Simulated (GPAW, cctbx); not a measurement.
# Cd4Te3Se: the scripts behind a bonding study

Short scripts, each with its output. The cell is our own: ordered zincblende alloy in the eight-atom cube, 3 of 4 Se sites given to Te.

## 1. Build the all-electron density and subtract free atoms

```text
cell
1.0
     6.496950280    0.000000000    0.000000000
     0.000000000    6.496950280    0.000000000
     0.000000000    0.000000000    6.496950280
Te Cd Se
3 4 1
Direct
0.000000000 0.000000000 0.500000000
0.000000000 0.500000000 0.000000000
0.500000000 0.000000000 0.000000000
0.258293780 0.258293780 0.741706220
0.258293780 0.741706220 0.258293780
0.741706220 0.258293780 0.258293780
0.741706220 0.741706220 0.741706220
0.500000000 0.500000000 0.500000000
```

```python
import numpy as np
from ase.io import read
from ase.units import Bohr
from gpaw import GPAW, PW, FermiDirac
from gpaw.calculator import GPAW as OldGPAW
from gpaw.mpi import serial_comm, world
from scipy.special import erfc
from scipy.spatial import cKDTree

atoms = read("cell.vasp")
atoms.calc = GPAW(mode=PW(600), xc="PBE", kpts={"size": (4, 4, 4), "gamma": True},
                 occupations=FermiDirac(0.02), maxiter=160, symmetry={"tolerance": 1e-5}, txt="scf.txt")
atoms.get_potential_energy()
rho = atoms.calc.get_all_electron_density(gridrefinement=2)
moments = atoms.get_magnetic_moments() if atoms.calc.get_number_of_spins() == 2 else np.zeros(len(atoms))
total = atoms.get_magnetic_moment() if moments.any() else 0.0
if world.rank == 0:
    free = OldGPAW(mode=PW(600), xc="PBE", txt=None, communicator=serial_comm)
    neutral = atoms.copy()
    neutral.set_initial_magnetic_moments(None)
    free.initialize(neutral)
    free.set_positions(neutral)
    drho = rho - free.get_all_electron_density(gridrefinement=2)
    # GPAW starts from confined atoms: exchange their smooth part for that of the datasets' free atoms
    h = np.stack(np.meshgrid(*[np.fft.fftfreq(n, 1 / n) for n in drho.shape], indexing="ij"), -1)
    gabs = np.linalg.norm(h @ atoms.cell.reciprocal(), axis=-1)
    tails = np.fft.fftn(free.get_pseudo_density(gridrefinement=2))
    g, form, v0 = np.linspace(0, gabs.max(), 1500), {}, 0
    for e in set(atoms.symbols):
        idx = atoms.symbols.search(e)
        d = free.setups[idx[0]].data
        r, w = d.rgd.r_g * Bohr, d.rgd.r_g**2 * d.rgd.dr_g
        j0 = np.sinc(2 * g[:, None] * r)
        smooth = sum(f * p**2 for f, p in zip(d.f_j, d.phit_jg)) + np.sqrt(4 * np.pi) * d.nct_g
        full = sum(f * p**2 for f, p in zip(d.f_j, d.phi_jg)) + np.sqrt(4 * np.pi) * d.nc_g
        phase = sum(np.exp(-2j * np.pi * h @ s) for s in atoms.get_scaled_positions()[idx])
        tails -= np.interp(gabs, g, j0 @ (smooth * w)) * phase * drho.size / atoms.get_volume()
        form[e] = j0 @ (full * w)
        v0 += 2 * np.pi / 3 * 14.3996 * (full * w * r**2).sum() * len(idx)  # V A^3
    tails *= 0.5 * erfc((gabs - 1.8) / 0.25)  # the tails differ at long wavelengths alone
    drho += np.fft.ifftn(tails).real  # crystal minus superposed spherical free atoms
    np.save("drho.npy", drho)
    dv = atoms.get_volume() / drho.size
    print("grid", drho.shape, " electrons %.3f" % (rho.sum() * dv), " moved by bonding %.3f e" % (abs(drho).sum() * dv / 2))
    pts = np.indices(drho.shape).reshape(3, -1).T / drho.shape @ atoms.cell
    shifts = (np.indices((3, 3, 3)).reshape(3, -1).T - 1) @ atoms.cell
    images = (atoms.positions[None] + shifts[:, None]).reshape(-1, 3)
    dist, idx = cKDTree(images).query(pts, k=4)
    out = drho.ravel()[dist[:, 0] > 0.5]
    print("deformation density beyond 0.5 A of the nuclei: max %.3f, min %.3f e/A^3" % (out.max(), out.min()))
    tie = dist < dist[:, :1] + 1e-4
    q = -np.bincount((idx % len(atoms))[tie], (drho.ravel()[:, None] / tie.sum(1, keepdims=True) * tie)[tie], len(atoms)) * dv
    print("atom        x       y       z   Voronoi charge  moment")
    for a, s, c, m in zip(atoms, atoms.get_scaled_positions(), q, moments):
        print("%-2s%-3d %7.4f %7.4f %7.4f %10.3f %10.2f" % (a.symbol, a.index + 1, *s, c, m))
    np.savez("free.npz", g=g, **form)
    print("mean inner potential of superposed free atoms %.3f V" % (v0 / atoms.get_volume()))
    print("total magnetic moment %.3f muB" % total)
```

```console
$ OMP_NUM_THREADS=1 mpirun -n 4 gpaw python run.py > gpaw.log
```

```text
grid (80, 80, 80)  electrons 382.000  moved by bonding 1.664 e
deformation density beyond 0.5 A of the nuclei: max 0.108, min -0.072 e/A^3
atom        x       y       z   Voronoi charge  moment
Te1    0.0000  0.0000  0.5000     -0.230       0.00
Te2    0.0000  0.5000  0.0000     -0.230       0.00
Te3    0.5000  0.0000  0.0000     -0.230       0.00
Cd4    0.2583  0.2583  0.7417      0.253       0.00
Cd5    0.2583  0.7417  0.2583      0.253       0.00
Cd6    0.7417  0.2583  0.2583      0.253       0.00
Cd7    0.7417  0.7417  0.7417      0.253       0.00
Se8    0.5000  0.5000  0.5000     -0.323       0.00
mean inner potential of superposed free atoms 13.243 V
total magnetic moment 0.000 muB
```

Time: 21 s on 4 cores of AMD EPYC 9B14 (Zen 4) (shared host), peak memory 1.2 GiB.

## 2. Fourier-transform the difference

```python
from cctbx import adptbx, crystal, miller, xray
from cctbx.eltbx import tiny_pse
import numpy as np

cs = crystal.symmetry(unit_cell=(6.497, 6.497, 6.497, 90, 90, 90), space_group_symbol='Hall: P -4 2 3')  # P-43m
atoms = [  # label, site, U (iso, or U11 U22 U33 U12 U13 U23 in A^2), occupancy
    ("Te1", (0, 0, 0.5), 0.0000, 1),
    ("Cd1", (0.25829, 0.25829, 0.74171), 0.0000, 1),
    ("Se1", (0.5, 0.5, 0.5), 0.0000, 1),
]
xs = xray.structure(crystal_symmetry=cs)
for label, site, u, occ in atoms:
    u = adptbx.u_cif_as_u_star(cs.unit_cell(), u) if isinstance(u, tuple) else u
    xs.add_scatterer(xray.scatterer(label, site=site, u=u, occupancy=occ))
xs.scattering_type_registry(table="wk1995")
drho = np.load("drho.npy")
T = np.array([[1, 0, 0], [0, 1, 0], [0, 0, 1]])  # conventional axes in terms of the primitive ones
dF = np.fft.ifftn(drho) * 274.23863  # electrons a conventional cell, indexed by primitive hkl
ms = miller.build_set(cs, anomalous_flag=False, d_min=0.9).sort("resolution")
iam = ms.structure_factors_from_scatterers(xs, algorithm="direct").f_calc()
p1 = xs.expand_to_p1()
z = np.array([tiny_pse.table(sc.scattering_type).atomic_number() for sc in p1.scatterers()])
x = np.array(p1.sites_frac())
free = np.load("free.npz")
print("static structure factors of the conventional cell: F in electrons, V (Mott-Bethe) in volts")
print("   h  k  l      d  |F| table  |F| free   |F| DFT   change   |V| free  |V| DFT  change %")
for h, d, table in list(zip(ms.indices(), ms.d_spacings().data(), iam.data()))[:26]:
    df = dF[tuple(np.rint(np.linalg.solve(T, h)).astype(int))]
    phase = np.exp(2j * np.pi * x @ h)
    f = sum(np.interp(1 / d, free["g"], free[sc.scattering_type]) * p for sc, p in zip(p1.scatterers(), phase))
    fz = (z * phase).sum()
    c = 14.3996 * d * d / (np.pi * cs.unit_cell().volume())
    v0, v1 = abs(fz - f) * c, abs(fz - f - df) * c
    print("%4d%3d%3d %7.4f %9.3f %9.3f %9.3f %8.3f %9.3f %8.3f %8s" % (h + (d, abs(table), abs(f), abs(f + df), abs(f + df) - abs(f), v0, v1, "%.1f" % (100 * (v1 / v0 - 1)) if v0 > 0.02 else "-")))
```

```console
$ python run.py
```

```text
static structure factors of the conventional cell: F in electrons, V (Mott-Bethe) in volts
   h  k  l      d  |F| table  |F| free   |F| DFT   change   |V| free  |V| DFT  change %
   0  1  0  6.4970     7.597     7.611     7.640    0.029     0.277    0.257     -7.4
   0  1  1  4.5941    16.053    16.079    16.026   -0.053     0.494    0.513      3.8
   1  1  1  3.7510   239.602   239.720   239.907    0.187     7.032    6.981     -0.7
   0  2  0  3.2485     3.102     2.993     2.366   -0.627     0.359    0.248    -30.8
   0  2  1  2.9055    23.638    23.643    23.559   -0.084     0.607    0.618      1.9
   1  2  1  2.6524    22.471    22.465    22.372   -0.093     0.556    0.567      2.0
   0  2  2  2.2970   297.787   297.666   297.378   -0.288     7.254    7.279      0.4
   1  2  2  2.1657     6.619     6.647     6.632   -0.014     0.135    0.137      0.9
   0  3  0  2.1657    37.167    37.148    37.114   -0.033     0.841    0.844      0.3
   0  3  1  2.0545    15.006    15.026    15.012   -0.014     0.320    0.321      0.3
   1  3  1  1.9589   198.491   198.358   198.022   -0.336     4.469    4.491      0.5
   2  2  2  1.8755     0.232     0.177     0.830    0.654     0.060    0.086     42.2
   0  3  2  1.8019     8.150     8.084     8.090    0.006     0.197    0.197     -0.2
   1  3  2  1.7364    18.306    18.313    18.354    0.041     0.371    0.369     -0.5
   0  4  0  1.6242   258.626   258.415   258.340   -0.075     5.266    5.269      0.1
   2  3  2  1.5758    32.423    32.433    32.512    0.079     0.629    0.626     -0.5
   0  4  1  1.5758     5.882     5.926     5.934    0.008     0.095    0.095     -0.4
   1  4  1  1.5314    28.905    28.892    28.939    0.047     0.565    0.563     -0.3
   0  3  3  1.5314     9.225     9.263     9.280    0.016     0.160    0.160     -0.4
   1  3  3  1.4905   175.332   175.197   175.463    0.265     3.402    3.392     -0.3
   0  4  2  1.4528     3.052     3.096     2.858   -0.238     0.003    0.011        -
   1  4  2  1.4178    18.261    18.289    18.320    0.031     0.327    0.326     -0.3
   2  3  3  1.3852    19.099    19.117    19.171    0.054     0.345    0.343     -0.5
   2  4  2  1.3262   232.399   232.282   232.527    0.244     4.219    4.212     -0.2
   0  4  3  1.2994    29.088    29.117    29.173    0.055     0.511    0.510     -0.3
   0  5  0  1.2994    18.659    18.618    18.636    0.018     0.362    0.361     -0.1
```

Time: 0.28 s on 1 core of AMD EPYC 9B14 (Zen 4) (shared host), peak memory 0.09 GiB.

[Outputs are excerpts: Python notices, other lines and further rows are left out; steps that failed or that the build refused (PBEsol, TPSS) are not shown.]

[Logs are printed without paths, hosts, clocks, repeated set-up lines and the standing remarks that a program may print on its own settings, such as how far it seeks lower states.]
